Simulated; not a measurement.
# A breaking trace: apex to apex contact, between Rh (111) faces with pyramids, part 2 of 7

Wanted: the geometry, energy and conductance at each step of a pull.

DFT PBE, plane waves, PAW; relaxation of a junction, electrodes held but for their tips (the session's first sound run).

So far. Step 2 (Relaxation of the scattering region, displacement 0 Å): The largest force component on a free atom ends at 0.013 eV/Å, under the limit of 0.05. The apex atoms end 2.48 Å apart.

**3. Transmission, displacement 0 Å**

This step: DFT PBE, plane waves, PAW; transmission of a junction between electrodes.

The cell is now read as a scatterer between two semi-infinite leads, named by two sites one period apart. The scattering states in its self-consistent potential are matched to the leads' states at each energy. A mesh across the current samples the surface zone of the faces.

input.yaml reads:

```yaml
crystal:
  lattice:
    - [8.1246569158, 0.0, 0.0]
    - [4.0623284579, 7.0361592861, 0.0]
    - [0.0, 0.0, 22.0290856394]
  atoms:
    - { symbol: Rh, position: [0.722222222, 0.722222222, 0.0] }
    - { symbol: Rh, position: [0.722222222, 0.055555556, 0.0] }
    - { symbol: Rh, position: [0.722222222, 0.388888889, 0.0] }
    - { symbol: Rh, position: [0.055555556, 0.722222222, 0.0] }
    - { symbol: Rh, position: [0.0555555557, 0.0555555557, 0.0] }
    - { symbol: Rh, position: [0.0555555557, 0.3888888887, 0.0] }
    - { symbol: Rh, position: [0.388888889, 0.722222222, 0.0] }
    - { symbol: Rh, position: [0.3888888887, 0.0555555557, 0.0] }
    - { symbol: Rh, position: [0.388888889, 0.388888889, 0.0] }
    - { symbol: Rh, position: [0.8333333333, 0.8333333333, 0.100378725] }
    - { symbol: Rh, position: [0.833333333, 0.166666667, 0.100378725] }
    - { symbol: Rh, position: [0.833333333, 0.5, 0.100378725] }
    - { symbol: Rh, position: [0.166666667, 0.833333333, 0.100378725] }
    - { symbol: Rh, position: [0.1666666667, 0.1666666667, 0.100378725] }
    - { symbol: Rh, position: [0.166666667, 0.5, 0.100378725] }
    - { symbol: Rh, position: [0.5, 0.833333333, 0.100378725] }
    - { symbol: Rh, position: [0.5, 0.166666667, 0.100378725] }
    - { symbol: Rh, position: [0.5, 0.5, 0.100378725] }
    - { symbol: Rh, position: [0.9444444443, 0.9444444443, 0.20075745] }
    - { symbol: Rh, position: [0.944444444, 0.277777778, 0.20075745] }
    - { symbol: Rh, position: [0.9444444443, 0.6111111113, 0.20075745] }
    - { symbol: Rh, position: [0.277777778, 0.944444444, 0.20075745] }
    - { symbol: Rh, position: [0.277777778, 0.277777778, 0.20075745] }
    - { symbol: Rh, position: [0.277777778, 0.611111111, 0.20075745] }
    - { symbol: Rh, position: [0.6111111113, 0.9444444443, 0.20075745] }
    - { symbol: Rh, position: [0.611111111, 0.277777778, 0.20075745] }
    - { symbol: Rh, position: [0.611111111, 0.611111111, 0.20075745] }
    - { symbol: Rh, position: [0.3948976021, 0.3948976021, 0.2966694581] }
    - { symbol: Rh, position: [0.7102047958, 0.3948976021, 0.2966694581] }
    - { symbol: Rh, position: [0.3948976021, 0.7102047958, 0.2966694581] }
    - { symbol: Rh, position: [0.5, 0.5, 0.3935370322] }
    - { symbol: Rh, position: [0.5, 0.5, 0.5060842428] }
    - { symbol: Rh, position: [0.6051023979, 0.6051023979, 0.6029518169] }
    - { symbol: Rh, position: [0.2897952042, 0.6051023979, 0.6029518169] }
    - { symbol: Rh, position: [0.6051023979, 0.2897952042, 0.6029518169] }
    - { symbol: Rh, position: [0.388888889, 0.388888889, 0.698863825] }
    - { symbol: Rh, position: [0.388888889, 0.722222222, 0.698863825] }
    - { symbol: Rh, position: [0.3888888887, 0.0555555557, 0.698863825] }
    - { symbol: Rh, position: [0.722222222, 0.388888889, 0.698863825] }
    - { symbol: Rh, position: [0.722222222, 0.722222222, 0.698863825] }
    - { symbol: Rh, position: [0.722222222, 0.055555556, 0.698863825] }
    - { symbol: Rh, position: [0.0555555557, 0.3888888887, 0.698863825] }
    - { symbol: Rh, position: [0.055555556, 0.722222222, 0.698863825] }
    - { symbol: Rh, position: [0.0555555557, 0.0555555557, 0.698863825] }
    - { symbol: Rh, position: [0.5, 0.5, 0.79924255] }
    - { symbol: Rh, position: [0.5, 0.833333333, 0.79924255] }
    - { symbol: Rh, position: [0.5, 0.166666667, 0.79924255] }
    - { symbol: Rh, position: [0.833333333, 0.5, 0.79924255] }
    - { symbol: Rh, position: [0.8333333333, 0.8333333333, 0.79924255] }
    - { symbol: Rh, position: [0.833333333, 0.166666667, 0.79924255] }
    - { symbol: Rh, position: [0.166666667, 0.5, 0.79924255] }
    - { symbol: Rh, position: [0.166666667, 0.833333333, 0.79924255] }
    - { symbol: Rh, position: [0.1666666667, 0.1666666667, 0.79924255] }
    - { symbol: Rh, position: [0.611111111, 0.611111111, 0.899621275] }
    - { symbol: Rh, position: [0.6111111113, 0.9444444443, 0.899621275] }
    - { symbol: Rh, position: [0.611111111, 0.277777778, 0.899621275] }
    - { symbol: Rh, position: [0.9444444443, 0.6111111113, 0.899621275] }
    - { symbol: Rh, position: [0.9444444443, 0.9444444443, 0.899621275] }
    - { symbol: Rh, position: [0.944444444, 0.277777778, 0.899621275] }
    - { symbol: Rh, position: [0.277777778, 0.611111111, 0.899621275] }
    - { symbol: Rh, position: [0.277777778, 0.944444444, 0.899621275] }
    - { symbol: Rh, position: [0.277777778, 0.277777778, 0.899621275] }
kpoints:
  mp_grid: { grid: [4, 4, 1] }
scf:
  occupations: { method: fermi_dirac, width: 0.1 }
hamiltonian:
  xc: pbe
output:
  transmission:
    leads: [[53, 0]]
    e_range: [-0.42, 0.42]
    de: 0.035
    kmesh: [4, 4]
  write_potential: true
  write_density: true
  volumetric_format: npy
```

On the command line:

```bash
$ dft run input.yaml --threads 16 --pin off --max-ram 61440MiB --backend cuda --events-out ev --progress --plain --runs-dir out --max-vram 78GiB
```

Numbers of over 12 decimals in the logs are rounded to 6 here.

The log of the run:

```text
[...]
Crystal: 62 atoms, lattice volume = 1259.323 Å³
Basis set: ecut = 420 eV, 24727 PW (Γ)
Bands: 633, of which v1, the nominal top of the filled ones, is band 527 counted from 1 (526 counted from 0)
Symmetry: 12 space group operations
[...]
k-points: 4 of 16
[...]
SCF iter   1: F=—  HF=-396957.930492 eV  |F-HF|=—  |Δ(HF+E_count)|=         —  Δρ=1.13e-2  dr2=5.42e0  ethr=1.77e-3  ⟨swp⟩=6.0  Hψ=8369  notcnv=0  defer=94
[...]
SCF iter   6: F=—  HF=-396957.727732 eV  |F-HF|=—  |Δ(HF+E_count)|=   1.69e-2  Δρ=5.79e-5  dr2=8.62e-5  ethr=8.31e-8  ⟨swp⟩=2.0  Hψ=3911  notcnv=0  defer=135
[...]
SCF iter   8: F=—  HF=-396957.734634 eV  |F-HF|=—  |Δ(HF+E_count)|=   1.47e-6  Δρ=7.14e-6  dr2=1.06e-6  ethr=1.13e-9  ⟨swp⟩=2.0  Hψ=3601  notcnv=0  defer=130
[...]
SCF iter  10: F=-396957.734634 eV  HF=-396957.734634 eV  |F-HF|=1.79e-8  |Δ(HF+E_count)|=   2.67e-8  Δρ=1.09e-6  dr2=3.82e-8  ethr=9.49e-12  ⟨swp⟩=12.0  Hψ=7038  notcnv=0
SCF 1 converged in 10 iterations: F = -396957.734634 eV  dr2 = 3.82e-8
[...]
transmission: 23 of 160 steps passed
transmission: 40 of 160 steps passed
[...]
transmission: 160 of 160 steps passed
[...]
SCF converged after 10 iterations
[...]
--- Transmission ---
  basis      : 499 plane waves across, 40 finite elements along
  points     : 4, standing for a mesh of 4 x 4
  on the GPU : 4 of these points
  filling    : by the input's occupations and mesh, since the crystals that have channels conduct as metals do. If one of these is a semiconductor, that mesh has misplaced its level
  energies   : 25 from -0.420000 to 0.420000 eV about the Fermi level, 0.035000 eV apart; the leads are filled to 0.000000 eV, and channels, transmission and decay are at 0.000000 eV
  crystal 0  : Rh9, at the sites [53, 0], period 2.2113 Å, over 13.27 Å; its Hamiltonian steps by up to 25.4 meV: too much for a lead, lay more layers or, if its atoms are ordered, name the step of that order
    offset         : up to 0.0000 Å between an atom of the period and one for which it stands
    filled         : 19.8 meV under the level at which it is neutral
    channels       : 1.462500e1 a spin
    conductance    : 1.9959e15 S/m² at 300 K; may be off by some 0.1 % by where its bands' edges are placed, 6.3 % from the k-mesh, 0.8 % from the distance to neutral
  junction   : crystal 0 to crystal 0, -0.41 to 19.41 Å
    transmission   : 2.291280e0 a spin
    conductance    : 3.0481e14 S/m² at 300 K (3.4107e14 on every other point, 2.9763e14 on every other energy)
    error estimate : 2.4 % from the energy spacing and 50.6 % from band edges of the leads and from resonances (wavevectors taken as independent; lower de), 20.2 % from the k-mesh, 18.4 % from the steps of its leads' Hamiltonians or their offsets (lay more layers), 1.6 % from the distance to neutral
    resistance     : 2.7827e-3 Ω µm² beyond half of each lead's own
```

Elapsed: 2 min, on 1 × NVIDIA GB200 with 16 threads of Arm Neoverse V2, shared host; peak memory 6.3 GiB.

Numbers from this step:

```yaml
energy_at_zero_smearing: -396956.0738 eV
transmission_at_the_energy_nearest_the_fermi_level_one_spin: 2.291
step_of_the_lead_s_hamiltonian: 25.4 meV
conductance_of_the_junction: 2.249 G₀
conductance_of_the_bulk_lead_a_3x3_cell_mean_over_the_mesh: 14.73 G₀
channels_of_the_bulk_lead_one_spin_mean_over_the_mesh: 14.62
```

The transmission, one spin by energy, zero at the Fermi level:

energy (eV), transmission, one spin and a bar from the least value:
```
   -0.420       2.51 ##############################
   -0.385       2.45 ###########################
   -0.350       2.24 ##############
   -0.315       2.31 ###################
   -0.280       2.36 #####################
   -0.245       2.32 ###################
   -0.210       2.42 #########################
   -0.175       2.30 ##################
   -0.140       2.07 #####
   -0.105       1.99 
   -0.070       2.12 #######
   -0.035       2.14 #########
    0.000       2.29 #################
    0.035       2.29 ##################
    0.070       2.40 ########################
    0.105       2.31 ##################
    0.140       2.30 ##################
    0.175       2.26 ################
    0.210       2.29 ##################
    0.245       2.27 ################
    0.280       2.02 ##
    0.315       1.99 
    0.350       2.19 ###########
    0.385       2.22 ##############
    0.420       2.00 #
```

Table of open channels of the lead, one spin by energy, zero at the Fermi level:

| energy (eV) | open channels of the lead, one spin |
| --- | --- |
| -0.420 | 16.9 |
| -0.385 | 16.8 |
| -0.350 | 16.1 |
| -0.315 | 16.6 |
| -0.280 | 17.2 |
| -0.245 | 15.8 |
| -0.210 | 15.2 |
| -0.175 | 15.8 |
| -0.140 | 15.8 |
| -0.105 | 15.8 |
| -0.070 | 15 |
| -0.035 | 14.6 |
| 0.000 | 14.6 |
| 0.035 | 14.6 |
| 0.070 | 15.4 |
| 0.105 | 16.9 |
| 0.140 | 16.9 |
| 0.175 | 16.5 |
| 0.210 | 17.2 |
| 0.245 | 17.6 |
| 0.280 | 17.6 |
| 0.315 | 17.2 |
| 0.350 | 17.2 |
| 0.385 | 18.4 |
| 0.420 | 16.5 |

The planar mean of the electrostatic potential energy, less the Fermi level oscillates, so the rows of the table below give means over windows of 2.2 Å about each position, cut where the curve ends. Its maxima inside the range that stand out by 2 % of the span (Å: eV): 1.2: -0.680, 3.4: -0.522, 5.6: 1.06, 7.8: 3.58, 9.8: 4.58, 12.0: 3.58, 14.2: 1.04, 16.4: -0.494, 18.7: -0.645, 20.9: -0.687. Its minima: 2.2: -25.8, 4.4: -25.7, 6.6: -5.30, 8.7: 1.68, 11.2: 1.68, 13.2: -5.32, 15.4: -25.7, 17.6: -25.8, 19.8: -25.8.

Planar mean of the electrostatic potential energy, less the Fermi level against z; means over each step:

| z (Å) | planar mean of the electrostatic potential energy, less the Fermi level (eV) |
| --- | --- |
| 1.10 | -12.7 |
| 3.30 | -12.7 |
| 5.50 | -7.52 |
| 7.70 | 1.00 |
| 9.90 | 3.44 |
| 12.10 | 1.05 |
| 14.30 | -7.34 |
| 16.50 | -12.7 |
| 18.70 | -12.7 |
| 20.90 | -12.0 |

By hand: the program gives 3.0481 × 10^14 S/m² over the cell's cross-section of 57.17 Å² = 5.717 × 10^-19 m², so one cell conducts 1.742 × 10^-4 S. Divided by G0 = 2e²/h = 7.748 × 10^-5 S this is 2.25 G0, a resistance of 5.74 kΩ.

The conductance is 2.25 G₀. The lead's Hamiltonian steps by 25.4 meV, which the program calls too much for a lead. The largest term of the program's error estimate is 51 %, from band edges of the leads and from resonances.

**4. Relaxation of the scattering region, displacement 0.3 Å**

This step: DFT PBE, plane waves, PAW; relaxation of a junction, electrodes held but for their tips.

The electrodes are moved to a displacement of 0.3 Å, starting from the last relaxed geometry, with the added length put in thirds behind each tip atom and into one gap between the tips; the free atoms then relax.

The cell differs from the one that the last finished run ended in (c 22.029 → 22.329 Å).

input.yaml reads:

```yaml
crystal:
  lattice:
    - [8.1246569158, 0.0, 0.0]
    - [4.0623284579, 7.0361592861, 0.0]
    - [0.0, 0.0, 22.3290856394]
  atoms:
    - { symbol: Rh, position: [0.722222222, 0.722222222, 0.0] }
    - { symbol: Rh, position: [0.722222222, 0.055555556, 0.0] }
    - { symbol: Rh, position: [0.722222222, 0.388888889, 0.0] }
    - { symbol: Rh, position: [0.055555556, 0.722222222, 0.0] }
    - { symbol: Rh, position: [0.055555556, 0.055555556, 0.0] }
    - { symbol: Rh, position: [0.055555556, 0.388888889, 0.0] }
    - { symbol: Rh, position: [0.388888889, 0.722222222, 0.0] }
    - { symbol: Rh, position: [0.388888889, 0.055555556, 0.0] }
    - { symbol: Rh, position: [0.388888889, 0.388888889, 0.0] }
    - { symbol: Rh, position: [0.833333333, 0.833333333, 0.099030098] }
    - { symbol: Rh, position: [0.833333333, 0.166666667, 0.099030098] }
    - { symbol: Rh, position: [0.833333333, 0.5, 0.099030098] }
    - { symbol: Rh, position: [0.166666667, 0.833333333, 0.099030098] }
    - { symbol: Rh, position: [0.166666667, 0.166666667, 0.099030098] }
    - { symbol: Rh, position: [0.166666667, 0.5, 0.099030098] }
    - { symbol: Rh, position: [0.5, 0.833333333, 0.099030098] }
    - { symbol: Rh, position: [0.5, 0.166666667, 0.099030098] }
    - { symbol: Rh, position: [0.5, 0.5, 0.099030098] }
    - { symbol: Rh, position: [0.944444444, 0.944444444, 0.198060195] }
    - { symbol: Rh, position: [0.944444444, 0.277777778, 0.198060195] }
    - { symbol: Rh, position: [0.944444444, 0.611111111, 0.198060195] }
    - { symbol: Rh, position: [0.277777778, 0.944444444, 0.198060195] }
    - { symbol: Rh, position: [0.277777778, 0.277777778, 0.198060195] }
    - { symbol: Rh, position: [0.277777778, 0.611111111, 0.198060195] }
    - { symbol: Rh, position: [0.611111111, 0.944444444, 0.198060195] }
    - { symbol: Rh, position: [0.611111111, 0.277777778, 0.198060195] }
    - { symbol: Rh, position: [0.611111111, 0.611111111, 0.198060195] }
    - { symbol: Rh, position: [0.394897602, 0.394897602, 0.292683588] }
    - { symbol: Rh, position: [0.710204796, 0.394897602, 0.292683588] }
    - { symbol: Rh, position: [0.394897602, 0.710204796, 0.292683588] }
    - { symbol: Rh, position: [0.5, 0.5, 0.392728172] }
    - { symbol: Rh, position: [0.5, 0.5, 0.508241731] }
    - { symbol: Rh, position: [0.605102398, 0.605102398, 0.608286315] }
    - { symbol: Rh, position: [0.289795204, 0.605102398, 0.608286315] }
    - { symbol: Rh, position: [0.605102398, 0.289795204, 0.608286315] }
    - { symbol: Rh, position: [0.388888889, 0.388888889, 0.702909707] }
    - { symbol: Rh, position: [0.388888889, 0.722222222, 0.702909707] }
    - { symbol: Rh, position: [0.388888889, 0.055555556, 0.702909707] }
    - { symbol: Rh, position: [0.722222222, 0.388888889, 0.702909707] }
    - { symbol: Rh, position: [0.722222222, 0.722222222, 0.702909707] }
    - { symbol: Rh, position: [0.722222222, 0.055555556, 0.702909707] }
    - { symbol: Rh, position: [0.055555556, 0.388888889, 0.702909707] }
    - { symbol: Rh, position: [0.055555556, 0.722222222, 0.702909707] }
    - { symbol: Rh, position: [0.055555556, 0.055555556, 0.702909707] }
    - { symbol: Rh, position: [0.5, 0.5, 0.801939805] }
    - { symbol: Rh, position: [0.5, 0.833333333, 0.801939805] }
    - { symbol: Rh, position: [0.5, 0.166666667, 0.801939805] }
    - { symbol: Rh, position: [0.833333333, 0.5, 0.801939805] }
    - { symbol: Rh, position: [0.833333333, 0.833333333, 0.801939805] }
    - { symbol: Rh, position: [0.833333333, 0.166666667, 0.801939805] }
    - { symbol: Rh, position: [0.166666667, 0.5, 0.801939805] }
    - { symbol: Rh, position: [0.166666667, 0.833333333, 0.801939805] }
    - { symbol: Rh, position: [0.166666667, 0.166666667, 0.801939805] }
    - { symbol: Rh, position: [0.611111111, 0.611111111, 0.900969902] }
    - { symbol: Rh, position: [0.611111111, 0.944444444, 0.900969902] }
    - { symbol: Rh, position: [0.611111111, 0.277777778, 0.900969902] }
    - { symbol: Rh, position: [0.944444444, 0.611111111, 0.900969902] }
    - { symbol: Rh, position: [0.944444444, 0.944444444, 0.900969902] }
    - { symbol: Rh, position: [0.944444444, 0.277777778, 0.900969902] }
    - { symbol: Rh, position: [0.277777778, 0.611111111, 0.900969902] }
    - { symbol: Rh, position: [0.277777778, 0.944444444, 0.900969902] }
    - { symbol: Rh, position: [0.277777778, 0.277777778, 0.900969902] }
kpoints:
  mp_grid: { grid: [2, 2, 1] }
scf:
  occupations: { method: fermi_dirac, width: 0.1 }
hamiltonian:
  xc: pbe
relax:
  constraints:
    - { sites: [0, 1, 2, 3, 4, 5, 6, 7, 8, 9, 10, 11, 12, 13, 14, 15, 16, 17, 18, 19, 20, 21, 22, 23, 24, 25, 26, 35, 36, 37, 38, 39, 40, 41, 42, 43, 44, 45, 46, 47, 48, 49, 50, 51, 52, 53, 54, 55, 56, 57, 58, 59, 60, 61] }
  f_tol: 0.05
  max_steps: 45
```

The log of the run:

```text
[...]
Crystal: 62 atoms, lattice volume = 1276.473 Å³
Basis set: ecut = 420 eV, 24945 PW (Γ), exchange–correlation on 120×120×300 points (8 copies of the dense FFT grid, shifted against one another)
Bands: 633, of which v1, the nominal top of the filled ones, is band 527 counted from 1 (526 counted from 0)
Symmetry: 12 space group operations
[...]
k-points: 2 of 4
[...]
- { symbol: Rh, position: [0.055556, 0.388889, 2.0967738421425132e-10] }
    - { symbol: Rh, position: [0.388888889, 0.722222222, 2.0967738421425132e-10] }
    - { symbol: Rh, position: [0.388889, 0.055556, 2.0967738421425132e-10] }
    - { symbol: Rh, position: [0.388889, 0.388889, 2.0967738421425132e-10] }
[...]
- { symbol: Rh, position: [0.944444, 0.277777778, 0.900970] }
    - { symbol: Rh, position: [0.277778, 0.611111, 0.900970] }
    - { symbol: Rh, position: [0.277777778, 0.944444444, 0.900970] }
    - { symbol: Rh, position: [0.277778, 0.277777778, 0.900970] }
[key lines of the parts left out:]
SCF converged after 9 iterations
```

The job ended after 5.8 s (1 × NVIDIA GB200 with 16 threads; peak memory 1.6 GiB).

Relaxation path:

```
step  energy less that of the first step (eV)  largest force component (eV/Å)
   1                                   0.0000                          0.4800
   2                                  -0.0366                          0.3318
   3                                  -0.0613                          0.1106
   4                                  -0.0550                          0.1624
   5                                  -0.0656                          0.0042
```

Relaxation step 4 was tried and not accepted.

The run keeps the 12 symmetry operations that it works with, so distortions that break them were not tested.

The atoms that moved most (Å):

```
atom      dx      dy      dz  length
Rh31   0.000   0.000  -0.113   0.113
Rh32   0.000   0.000   0.113   0.113
Rh34   0.004  -0.002  -0.003   0.005
Rh35   0.000   0.004  -0.003   0.005
Rh33  -0.004  -0.002  -0.003   0.005
Rh28   0.004   0.002   0.003   0.005
Rh30   0.000  -0.004   0.003   0.005
Rh29  -0.004   0.002   0.003   0.005
```

By hand: the energy changes by +0.3843 eV over 0.30 Å, a mean force of 1.281 eV/Å × 1.602 = 2.05 nN, on the relaxations' thin mesh.

The largest force component on a free atom ends at 0.004 eV/Å, under the limit of 0.05. The apex atoms end 2.80 Å apart.

[end of part 2 of 7]

[Logs are printed without paths, hosts, clocks, repeated set-up lines and the standing remarks that a program may print on its own settings, such as how far it seeks lower states.]

[Hosts, paths, dates, database ids (printed as entryN), source tags and the programs' standing remarks are cut or masked in the printed files.]
